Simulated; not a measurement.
# Simulated STM of Ni(533)

Wanted: filled- and empty-state images of Ni(533).

Method: plane-wave DFT, PBE-D3(BJ), built-in PAW, in the first sound run; inputs show where later runs differ.

### 1. The structure

The cell holds 11 atoms: 11 Ni. Cell: a = 2.489 Å, b = 8.255 Å, c = 22.368 Å, α = 90.0°, β = 90.0°, γ = 98.7°. Vacuum lies along c.

### 2. Relaxation

The structure is relaxed first, because levels and dipoles at a surface follow the positions of the outer atoms.

Input file input.yaml:

```yaml
crystal:
  lattice:
    - [2.48901587, 0.0, 0.0]
    - [-1.24450793, 8.16078428, 0.0]
    - [0.0, 0.0, 22.3679496757]
  atoms:
    - { symbol: Ni, position: [0.11627907, 0.23255814, 0.380008008], spin: 0.7 }
    - { symbol: Ni, position: [0.48837209, 0.97674419, 0.4040064064], spin: 0.7 }
    - { symbol: Ni, position: [0.86046512, 0.72093023, 0.4280048048], spin: 0.7 }
    - { symbol: Ni, position: [0.23255814, 0.46511628, 0.4520032032], spin: 0.7 }
    - { symbol: Ni, position: [0.60465116, 0.20930233, 0.4760016016], spin: 0.7 }
    - { symbol: Ni, position: [0.97674419, 0.95348837, 0.5], spin: 0.7 }
    - { symbol: Ni, position: [0.34883721, 0.69767442, 0.5239983984], spin: 0.7 }
    - { symbol: Ni, position: [0.72093023, 0.44186047, 0.5479967968], spin: 0.7 }
    - { symbol: Ni, position: [0.09302326, 0.18604651, 0.5719951952], spin: 0.7 }
    - { symbol: Ni, position: [0.46511628, 0.93023256, 0.5959935936], spin: 0.7 }
    - { symbol: Ni, position: [0.8372093, 0.6744186, 0.619991992], spin: 0.7 }
magnetization:
  spin_polarized: true
kpoints:
  mp_grid: { grid: [11, 4, 1] }
hamiltonian:
  xc: pbe
  dispersion: d3bj
scf:
  occupations: { method: fermi_dirac, width: 0.1 }
  convergence: { dr2_threshold: 1.0e-08 }
efield:
  axis: 3
  dipole_correction: true
  ramp_position: 0.97
  ramp_width: 0.06
relax:
  f_tol: 0.015
  max_steps: 90
  constraints: [{ sites: [0, 1, 2] }]
output:
  write_potential: true
  write_density: true
  volumetric_format: npy
```

On the command line:

```console
dft run input.yaml --threads 4 --pin off --max-ram 12288MiB --backend cpu --events-out ev --progress --plain --runs-dir out
```

Numbers of over 12 decimals in the logs are rounded to 6 here.

What it wrote:

```text
Warning: crystal.symmetry: narrowed to the stabiliser of the k-point mesh — unitary ops 2 → 1; excluded 1 operation that carries a point of the 11×4×1 mesh (shift [0, 0, 0]) off the mesh (the run samples exactly the mesh kpoints.mp_grid names, as under crystal.symmetry.detect: false, and its converged state has the mesh's symmetry, not the crystal's; ε∞, the Born charges and the force constants of a linear response (`dielectric:` by the response, `phonons.method: dfpt`) are averaged over those of the crystal's operations that the state keeps within a tolerance, where `mesh_tensors`, `unaveraged_element` or `gamma_mean_max_change_ev_ang2` stands beside them; [rest of the remark cut]
Engine: dft, aarch64-unknown-linux-gnu
Pseudopotentials: kind: paw
Pseudopotential: Ni, paw, valence charge 18, recommended cutoff 420 eV (normal), Ni.paw
Functional definition: PBE
  parameter kappa = 0.804
  parameter beta = 0.066725
  exchange = pbe_x(kappa = kappa, mu = beta*pi^2/3)
  correlation = pbe_c(beta = beta)
Crystal: 11 atoms, lattice volume = 454.345 Å³
Basis set: ecut = 420 eV, 8801 PW (Γ), exchange–correlation on 36×120×300 points (8 copies of the dense FFT grid, shifted against one another)
Bands: 124, of which v1, the nominal top of the filled ones, is band 99 counted from 1 (98 counted from 0)
Symmetry: 1 space group operations
k-points: 23 of 44 (time reversal used)
Non-local potential: Ni, projectors of the file, l = 0: 3, l = 1: 2, l = 2: 3, l = 3: 1
PAW form: soft (Blöchl's): semilocal exchange-correlation on the pseudo side does not see the compensation charge
PAW one-centre angular grid: Ni, 590 points (default); XC on 64 Gauss nodes
Initial density: superposition of atomic densities (neutral atoms: chi_scale 0, normalization atom)
Starting moments: Σ|m| = 7.7 μB on 11 of 11 sites
Initial wavefunctions: pseudopotential atomic-orbital guess
Functional: x = pbe(κ = 0.804, μ = 0.219515), c = pbe(β = 0.066725)
SCF iter   1: F=—  HF=-64224.112589 eV  |F-HF|=—  |Δ(HF+E_count)|=         —  Δρ=2.19e-2 (↑1.46e-2 ↓2.19e-2)  dr2=9.54e0  dr2_m=8.25e-1  M=8.384 μB ∫|m|=8.757 μB  β_m=1.00  ethr=3.10e-3  p=0.000 e·Å  D=2.02e-13 V/Å  ΔV_dip=-0.00 eV  dr2_dipole=2.71e-9  V_vac-E_F(+/−)=7.10/7.10 eV  ⟨swp⟩=9.9  Hψ=28885  notcnv=0  defer=308
Mixer restart at iter 1: flushing history
efield: sawtooth ramp at fractional position 0.9700 (set: `efield.ramp_position`, or a place that a band, a saddle search or an elastic batch's reference lends), width 0.0600; the density the first Hamiltonian is built on has a dipole p = 0.000 e·Å; the dipole correction subtracts the counter field D = 2.02e-13 V/Å, which shifts the + side's vacuum level by -0.00 eV against the − side's; the planar-averaged density in the ramp window peaks in size at 4.2e-6 e/Å³
preconditioner: auto → LDOS  [metal: Δε(μ)=0.004 eV  Ē_g=6.760 eV  σ=0.100 eV  W_gap=0.01  n_scr=82 (ndim 8)  ℏωp=18.3 eV  f_vac=0.654  D(μ)=24.16/eV (n_scr^D=226)]
spin=Collinear: LDOS preconditioning applied to the charge; magnetization (m = ρ↑ − ρ↓) channel mixes plain (no charge-response kernel on spin).
SCF iter   2: F=—  HF=-64225.937382 eV  |F-HF|=—  |Δ(HF+E_count)|=    1.82e0  Δρ=1.29e-2 (↑1.29e-2 ↓1.03e-2)  dr2=2.47e0  dr2_m=1.76e-2  M=8.284 μB ∫|m|=9.010 μB  β_m=0.34  ethr=3.10e-3  p=-0.000 e·Å  D=-1.82e-4 V/Å  ΔV_dip=0.00 eV  dr2_dipole=5.48e-5  V_vac-E_F(+/−)=6.20/6.20 eV  ⟨swp⟩=2.3  Hψ=9571  notcnv=0  defer=435
density mixer auto → msr1: a metal under ldos (density of states about μ 3.80 of a free-electron gas's, 82 screened modes)
SCF iter   3: F=—  HF=-64230.078418 eV  |F-HF|=—  |Δ(HF+E_count)|=    4.14e0  Δρ=5.13e-3 (↑5.13e-3 ↓4.67e-3)  dr2=4.85e-1  dr2_m=9.85e-3  M=8.291 μB ∫|m|=9.096 μB  β_m=0.48  ethr=1.25e-3  p=-0.000 e·Å  D=-7.11e-5 V/Å  ΔV_dip=0.00 eV  dr2_dipole=9.88e-6  V_vac-E_F(+/−)=5.68/5.68 eV  ⟨swp⟩=2.7  Hψ=9140  notcnv=0  defer=442
SCF iter   4: F=—  HF=-64233.759604 eV  |F-HF|=—  |Δ(HF+E_count)|=    3.68e0  Δρ=6.26e-3 (↑4.65e-3 ↓6.26e-3)  dr2=3.48e-1  dr2_m=8.51e-3  M=8.102 μB ∫|m|=9.070 μB  β_m=0.74  ethr=2.45e-4  p=-0.000 e·Å  D=-2.22e-5 V/Å  ΔV_dip=0.00 eV  dr2_dipole=2.17e-6  V_vac-E_F(+/−)=5.13/5.13 eV  ⟨swp⟩=2.5  Hψ=9304  notcnv=0  defer=448
SCF iter   5: F=—  HF=-64234.824680 eV  |F-HF|=—  |Δ(HF+E_count)|=    1.07e0  Δρ=3.88e-3 (↑2.65e-3 ↓3.88e-3)  dr2=1.13e-1  dr2_m=4.04e-3  M=7.878 μB ∫|m|=8.934 μB  β_m=0.69  ethr=1.76e-4  p=0.000 e·Å  D=1.58e-5 V/Å  ΔV_dip=-0.00 eV  dr2_dipole=3.75e-7  V_vac-E_F(+/−)=4.88/4.88 eV  ⟨swp⟩=2.2  Hψ=10320  notcnv=0  defer=458
SCF iter   6: F=—  HF=-64234.821691 eV  |F-HF|=—  |Δ(HF+E_count)|=         —  Δρ=3.35e-3 (↑7.76e-4 ↓3.35e-3)  dr2=3.66e-2  dr2_m=1.45e-2  M=7.667 μB ∫|m|=8.705 μB  β_m=0.69  ethr=5.68e-5  p=-0.000 e·Å  D=-1.51e-5 V/Å  ΔV_dip=0.00 eV  dr2_dipole=1.11e-6  V_vac-E_F(+/−)=4.88/4.88 eV  ⟨swp⟩=2.2  Hψ=9476  notcnv=0  defer=477
SCF iter   7: F=—  HF=-64234.817823 eV  |F-HF|=—  |Δ(HF+E_count)|=   3.87e-3  Δρ=1.69e-3 (↑8.99e-4 ↓1.69e-3)  dr2=1.67e-2  dr2_m=1.44e-3  M=7.673 μB ∫|m|=8.703 μB  β_m=0.72  ethr=1.85e-5  p=0.000 e·Å  D=9.20e-6 V/Å  ΔV_dip=-0.00 eV  dr2_dipole=3.20e-8  V_vac-E_F(+/−)=4.84/4.84 eV  ⟨swp⟩=2.2  Hψ=8116  notcnv=0  defer=476
SCF iter   8: F=—  HF=-64234.819242 eV  |F-HF|=—  |Δ(HF+E_count)|=   1.42e-3  Δρ=6.11e-4 (↑3.82e-4 ↓6.11e-4)  dr2=3.08e-3  dr2_m=1.12e-4  M=7.660 μB ∫|m|=8.687 μB  β_m=0.63  ethr=8.43e-6  p=-0.000 e·Å  D=-4.26e-6 V/Å  ΔV_dip=0.00 eV  dr2_dipole=8.41e-8  V_vac-E_F(+/−)=4.82/4.82 eV  ⟨swp⟩=2.0  Hψ=8873  notcnv=0  defer=477
SCF iter   9: F=—  HF=-64234.819064 eV  |F-HF|=—  |Δ(HF+E_count)|=   1.78e-4  Δρ=2.16e-4 (↑1.38e-4 ↓2.16e-4)  dr2=2.92e-4  dr2_m=5.53e-5  M=7.653 μB ∫|m|=8.683 μB  β_m=0.64  ethr=1.56e-6  p=0.000 e·Å  D=1.68e-6 V/Å  ΔV_dip=-0.00 eV  dr2_dipole=1.75e-9  V_vac-E_F(+/−)=4.81/4.81 eV  ⟨swp⟩=2.8  Hψ=11759  notcnv=0  defer=479
SCF iter  10: F=—  HF=-64234.819057 eV  |F-HF|=—  |Δ(HF+E_count)|=   6.36e-6  Δρ=1.12e-4 (↑6.65e-5 ↓1.12e-4)  dr2=5.51e-5  dr2_m=1.43e-5  M=7.650 μB ∫|m|=8.683 μB  β_m=0.67  ethr=1.48e-7  p=0.000 e·Å  D=8.67e-6 V/Å  ΔV_dip=-0.00 eV  dr2_dipole=2.31e-9  V_vac-E_F(+/−)=4.80/4.80 eV  ⟨swp⟩=2.4  Hψ=10309  notcnv=0  defer=479
SCF iter  11: F=—  HF=-64234.819079 eV  |F-HF|=—  |Δ(HF+E_count)|=   2.12e-5  Δρ=6.94e-5 (↑5.45e-5 ↓6.94e-5)  dr2=3.86e-5  dr2_m=2.32e-6  M=7.651 μB ∫|m|=8.684 μB  β_m=0.56  ethr=2.79e-8  p=-0.000 e·Å  D=-9.15e-6 V/Å  ΔV_dip=0.00 eV  dr2_dipole=4.02e-8  V_vac-E_F(+/−)=4.80/4.80 eV  ⟨swp⟩=2.1  Hψ=10478  notcnv=0  defer=477
[...]
SCF iter   6: F=—  HF=-64234.920158 eV  |F-HF|=—  |Δ(HF+E_count)|=   5.41e-6  Δρ=2.35e-5 (↑1.94e-5 ↓2.35e-5)  dr2=2.01e-6  dr2_m=1.42e-6  M=7.623 μB ∫|m|=8.625 μB  β_m=0.72  ethr=4.24e-9  p=-0.004 e·Å  D=-1.47e-3 V/Å  ΔV_dip=0.03 eV  dr2_dipole=5.68e-8  V_vac-E_F(+/−)=4.83/4.79 eV  ⟨swp⟩=2.5  Hψ=10816  notcnv=0  defer=488
SCF iter   7: F=—  HF=-64234.920163 eV  |F-HF|=—  |Δ(HF+E_count)|=   4.21e-6  Δρ=1.56e-5 (↑8.88e-6 ↓1.56e-5)  dr2=1.80e-6  dr2_m=2.17e-7  M=7.624 μB ∫|m|=8.627 μB  β_m=0.69  ethr=1.02e-9  p=-0.004 e·Å  D=-1.45e-3 V/Å  ΔV_dip=0.03 eV  dr2_dipole=2.16e-7  V_vac-E_F(+/−)=4.83/4.79 eV  ⟨swp⟩=2.4  Hψ=10423  notcnv=0  defer=488
SCF iter   8: F=—  HF=-64234.920162 eV  |F-HF|=—  |Δ(HF+E_count)|=   7.81e-8  Δρ=6.68e-6 (↑6.68e-6 ↓5.48e-6)  dr2=2.93e-7  dr2_m=7.33e-8  M=7.624 μB ∫|m|=8.627 μB  β_m=0.67  ethr=9.10e-10  p=-0.004 e·Å  D=-1.43e-3 V/Å  ΔV_dip=0.03 eV  dr2_dipole=3.33e-9  V_vac-E_F(+/−)=4.83/4.79 eV  ⟨swp⟩=2.5  Hψ=10418  notcnv=0  defer=488
SCF iter   9: F=—  HF=-64234.920163 eV  |F-HF|=—  |Δ(HF+E_count)|=   8.12e-8  Δρ=3.15e-6 (↑2.35e-6 ↓3.15e-6)  dr2=5.06e-8  dr2_m=1.71e-8  M=7.624 μB ∫|m|=8.627 μB  β_m=0.68  ethr=1.48e-10  p=-0.004 e·Å  D=-1.43e-3 V/Å  ΔV_dip=0.03 eV  dr2_dipole=2.69e-10  V_vac-E_F(+/−)=4.83/4.79 eV  ⟨swp⟩=2.1  Hψ=8728  notcnv=0  defer=488
SCF iter  10: F=—  HF=-64234.920163 eV  |F-HF|=—  |Δ(HF+E_count)|=   6.57e-8  Δρ=1.52e-6 (↑1.52e-6 ↓1.43e-6)  dr2=2.10e-8  dr2_m=3.63e-9  M=7.624 μB ∫|m|=8.627 μB  β_m=0.65  ethr=2.55e-11  p=-0.004 e·Å  D=-1.43e-3 V/Å  ΔV_dip=0.03 eV  dr2_dipole=1.57e-9  V_vac-E_F(+/−)=4.82/4.79 eV  ⟨swp⟩=2.6  Hψ=10848  notcnv=0  defer=488
SCF iter  11: F=—  HF=-64234.920163 eV  |F-HF|=—  |Δ(HF+E_count)|=   5.34e-9  Δρ=9.92e-7 (↑9.92e-7 ↓4.99e-7)  dr2=6.94e-9  dr2_m=6.83e-10  M=7.624 μB ∫|m|=8.627 μB  β_m=0.57  ethr=1.06e-11  p=-0.004 e·Å  D=-1.43e-3 V/Å  ΔV_dip=0.03 eV  dr2_dipole=5.19e-10  V_vac-E_F(+/−)=4.83/4.79 eV  ⟨swp⟩=2.1  Hψ=8964  notcnv=0  defer=488
SCF iter  12: F=—  HF=-64234.920163 eV  |F-HF|=—  |Δ(HF+E_count)|=   2.21e-9  Δρ=1.37e-6 (↑3.11e-7 ↓1.37e-6)  dr2=1.43e-8  dr2_m=1.95e-9  M=7.624 μB ∫|m|=8.627 μB  β_m=0.75  ethr=3.50e-12  p=-0.004 e·Å  D=-1.43e-3 V/Å  ΔV_dip=0.03 eV  dr2_dipole=1.52e-9  V_vac-E_F(+/−)=4.82/4.79 eV  ⟨swp⟩=2.0  Hψ=8319  notcnv=0  defer=488
SCF iter  13: F=—  HF=-64234.920163 eV  |F-HF|=—  |Δ(HF+E_count)|=   4.18e-9  Δρ=1.33e-6 (↑3.09e-7 ↓1.33e-6)  dr2=1.55e-8  dr2_m=1.23e-9  M=7.624 μB ∫|m|=8.627 μB  β_m=0.69  ethr=3.50e-12  p=-0.004 e·Å  D=-1.43e-3 V/Å  ΔV_dip=0.03 eV  dr2_dipole=1.74e-9  V_vac-E_F(+/−)=4.82/4.79 eV  ⟨swp⟩=1.5  Hψ=7000  notcnv=0  defer=488
SCF iter  14: F=-64234.920163 eV  HF=-64234.920163 eV  |F-HF|=1.82e-10  |Δ(HF+E_count)|=   1.29e-9  Δρ=3.09e-7 (↑1.43e-7 ↓3.09e-7)  dr2=9.12e-10  dr2_m=4.02e-11  M=7.624 μB ∫|m|=8.627 μB  ethr=3.50e-12  p=-0.004 e·Å  D=-1.43e-3 V/Å  ΔV_dip=0.03 eV  dr2_dipole=3.94e-11  V_vac-E_F(+/−)=4.82/4.79 eV  ⟨swp⟩=7.0  Hψ=32564  notcnv=0
SCF 4 converged in 14 iterations: F = -64234.920163 eV  dr2 = 9.12e-10
relax step   4: F+E_penalty+E_count = -64234.92016263 eV  Δ(F+E_penalty+E_count) = -8.523e-4 eV  max|allowed force component| = 1.429e-2 eV/Å  Δτ_max = 0.0190 Å  (14 SCF iters, accepted)
NSCF: frozen V_eff on 23 k-points
the band table was solved once a step of the walk had ended and its energy, with any forces and stress, was formed, with the checks that follow a solve (30644 applications of the Hamiltonian). They found nothing against the state; the energy, forces and stress were not computed again (output.eigenvalues in the input reference)
WARN: The output density's exchange-correlation potential varies sharply where the density is thin. Do not read a vacuum level from v_tot or v_xc, or from such a field of the output density. On a cell that repeats whose density bears no net charge and no dipole along the vacuum's axis use v_es (v_loc + v_h of the components); under efield.dipole_correction with no amplitude use v_es + v_field, which holds any externa [...]
SCF converged after 14 iterations
Magnetization: 7.6245 μB (102.8122 up, 95.1878 down)
Absolute magnetization: 8.6351 μB (∫|ρ↑−ρ↓|, with the PAW one-centre terms)
Spin contamination: 0.1069 ħ² per cell (⟨S²⟩ above its minimum at these occupations)
Per-site moments (μB) at R_I (Å): [(0.763430, 1.002549), (0.736835, 1.006771), (0.731697, 0.999071), (0.711391, 1.007295), (0.702639, 1.002549), (0.741425, 1.006771), (0.705413, 0.985419), (0.705777, 1.013322), (0.729627, 1.014769), (0.733996, 1.005964), (0.758718, 0.985419)]
Free energy (F): -64234.920163 eV
Harris-Foulkes:  -64234.920163 eV  (|F-HF|=1.82e-10)
Internal energy: -64234.264200 eV  (E = F + TS)
E sigma→0 (E₀):  -64234.592181 eV
Entropy (-TS):   -0.655963 eV (-59.633 meV/atom)
Fermi energy:    1.297200 eV
Dipole field:    D = -0.001440 V/Å  (p = -0.003614 e·Å, saw-weighted, corrected)
Work function:   Φ+ = 4.8251 eV   Φ− = 4.7929 eV
Levels:          The Fermi level and band energies are counted from a zero that moves with the ramp; work functions are not
--- Per-component energies (eV) ---
  E_band       = -6431.292469
  E_kinetic    = 3096.644152
  E_local      = -398292.847884  (includes V_loc(G=0)·N_el)
  E_nonlocal   = 7013.781405
  E_hartree    = 194374.189278
  E_xc         = -921.872926
  E_vxc        = -1187.698696  (∫ρ·V_xc dr)
  E_paw        = -17944.558012  (= ΣΔE_a)
  E_vpaw       = -5809.535288  (= ΣTr[D̂ρ^β])
  E_aug_tail   = 0.005914  (compensation charges beyond the density's cutoff)
  E_efield     = 0.000003  (sawtooth field / dipole correction)
  E_vefield    = -0.018956  (∫n·V_field dr)
  E_ewald      = 148443.656439
  E_disp       = -3.262568  (pairwise vdW)
  E_smearing   = -0.655963  (= −TS)
  E_closure    = -0.000000  (closes the sum)
  Σ components = -64234.920163   (vs F -64234.920163, Δ=0.00e0)
--- Forces (eV/Å), atoms counted from 1 ---
  atom   1  Ni    -0.00001945    -0.22242780     0.33803389
  atom   2  Ni     0.00033945     0.07460272    -0.09494098
  atom   3  Ni    -0.00032094     0.14267514    -0.24486423
  atom   4  Ni     0.00006065     0.00223629     0.01425915
  atom   5  Ni     0.00004002    -0.00292397    -0.00455057
  atom   6  Ni     0.00004037     0.00239911     0.00279457
  atom   7  Ni    -0.00004172     0.00323019     0.00593989
  atom   8  Ni    -0.00006670    -0.00598958    -0.01429272
  atom   9  Ni    -0.00004151     0.00101309     0.00335009
  atom  10  Ni    -0.00000148    -0.00235182     0.00207278
  atom  11  Ni     0.00001131     0.00754169    -0.00778735
  max |Σ_I F_I| component: 1.45e-5 eV/Å
--- Band table (eV; the first three rows and the last of 46) ---
  k-point 0 ↑: bands = [... 95 lower, 0.4473, 0.4763, 0.4897, 0.5719, 0.6612, 0.6748, 0.6758, 0.6937, ... 21 higher]
  k-point 1 ↑: bands = [... 95 lower, 0.4162, 0.4756, 0.5792, 0.6045, 0.6419, 0.6533, 0.6737, 0.6943, ... 21 higher]
  k-point 2 ↑: bands = [... 95 lower, 0.5239, 0.5368, 0.6038, 0.6733, 0.6849, 0.6984, 0.7175, 0.7547, ... 21 higher]
  k-point 22 ↓: bands = [... 95 lower, 1.5517, 1.5927, 1.6821, 1.7176, 2.3495, 2.7597, 2.8643, 3.0213, ... 21 higher]
--- Relaxed structure (4 steps of the walk, 4 accepted, 0 SCFs on fresh bases) ---
  F+E_penalty+E_count = -64234.92016263 eV   max|allowed force component| = 1.429e-2 eV/Å
  atoms:
    - { symbol: Ni, position: [0.116279, 0.23255814, 0.380008008] }
    - { symbol: Ni, position: [0.488372, 0.97674419, 0.404006] }
    - { symbol: Ni, position: [0.860465, 0.72093023, 0.428005] }
    - { symbol: Ni, position: [0.233417, 0.466864, 0.447910] }
    - { symbol: Ni, position: [0.607114, 0.214280, 0.473102] }
    - { symbol: Ni, position: [0.977722, 0.955422, 0.497547] }
    - { symbol: Ni, position: [0.347857, 0.695547, 0.520439] }
    - { symbol: Ni, position: [0.721281, 0.442358, 0.546012] }
    - { symbol: Ni, position: [0.094118, 0.188023, 0.567505] }
    - { symbol: Ni, position: [0.467476, 0.934913, 0.591243] }
    - { symbol: Ni, position: [0.842045, 0.683989, 0.611506] }
```

Wall time 17 min (4 threads of Arm Neoverse N1, shared host); peak memory 2.5 GiB; 68 min of CPU time.

Step by step:

```csv
step,energy less that of the first step (eV),largest force component (eV/Å)
1,0.0000,0.6986
2,-0.0632,0.4199
3,-0.1002,0.0680
4,-0.1011,0.0143
```

The atoms that moved most (Å):

```csv
atom,dx,dy,dz,length
Ni11,0.000,0.078,-0.190,0.205
Ni10,0.000,0.038,-0.106,0.113
Ni9,0.000,0.016,-0.100,0.102
Ni4,0.000,0.014,-0.092,0.093
Ni7,0.000,-0.017,-0.080,0.081
Ni5,0.000,0.041,-0.065,0.077
Ni6,0.000,0.016,-0.055,0.057
Ni8,0.000,0.004,-0.044,0.045
```

Numbers from this step:

```
energy at zero smearing        : -64234.5922 eV
total moment                   : 7.624 μB
work function, upper face      : 4.825 eV
work function, lower face      : 4.793 eV
dipole along the normal        : -0.003614 e·Å
step between the vacuum levels : 0.03221 eV
```

Site moment by atom:

```csv
atom,site moment (μB)
Ni1,0.763
Ni2,0.737
Ni3,0.732
Ni4,0.711
Ni5,0.703
Ni6,0.741
Ni7,0.705
Ni8,0.706
Ni9,0.730
Ni10,0.734
Ni11,0.759
```

The relaxation took 4 steps and lowered the energy by 0.10 eV; the largest force on the free atoms ends at 0.014 eV/Å.

The work function of the upper face is 4.83 eV.

(Continued in part 2 of 4.)

[Logs are printed without paths, hosts, clocks, repeated set-up lines and the standing remarks that a program may print on its own settings, such as how far it seeks lower states.]

[Hosts, paths, dates, database ids (printed as entryN), source tags and the programs' standing remarks are cut or masked in the printed files.]
